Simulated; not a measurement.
(KCl)2(PbTe)1 [001] superlattice, started as rocksalt type: the cell at rest. Symmetry: I4/mmm, No. 139, tetragonal system. The conventional cell has a = 4.567 Å, b = 4.567 Å, c = 19.704 Å, α = 90.00°, β = 90.00°, γ = 90.00°. Cl has 5 K at 3.20 to 3.23 Å and 1 Pb at 3.24 Å nearest. Nearest to K lie 5 Cl at 3.20 to 3.23 Å and 1 Te at 3.41 Å. Nearest to Pb lie 4 Te at 3.23 Å and 2 Cl at 3.24 Å. Te has 4 Pb at 3.23 Å and 2 K at 3.41 Å nearest. Farther neighbours and most contacts between anions are not listed. The calculation used DFT PBE, scalar-relativistic, plane waves, PAW, with cutoff 420 eV, 8×8×8 k-mesh, fixed occupations in one of its runs. The space group after relaxation (within 0.01 Å) is I4/mmm. The lattice constant a is 4.567 Å, the lattice constant b is 4.567 Å and the lattice constant c is 19.704 Å. The volume per atom is 34.2 Å³ and the gap on the k-mesh is 1.19 eV. It took 3 runs, 22 s in all on 8 threads of Intel Xeon Platinum 8488C (Sapphire Rapids), shared host (the runs of this entry). The largest force component left is 0.78 meV/Å and the pressure is -0.002 GPa, within the tolerances set. The cell now holds 34.24 Å³/atom. The relaxation keeps the symmetry of its start, so it says nothing on stability against lower symmetry. The structure was built from a prototype and need not be the compound's stable phase. Spin-orbit coupling is left out, which can matter for the heavy elements here. The starting cell was built on a prototype and not taken from a measurement, so the phase need not exist.

[Hosts, paths, dates, database ids (printed as entryN), source tags and the programs' standing remarks are cut or masked in the printed files.]
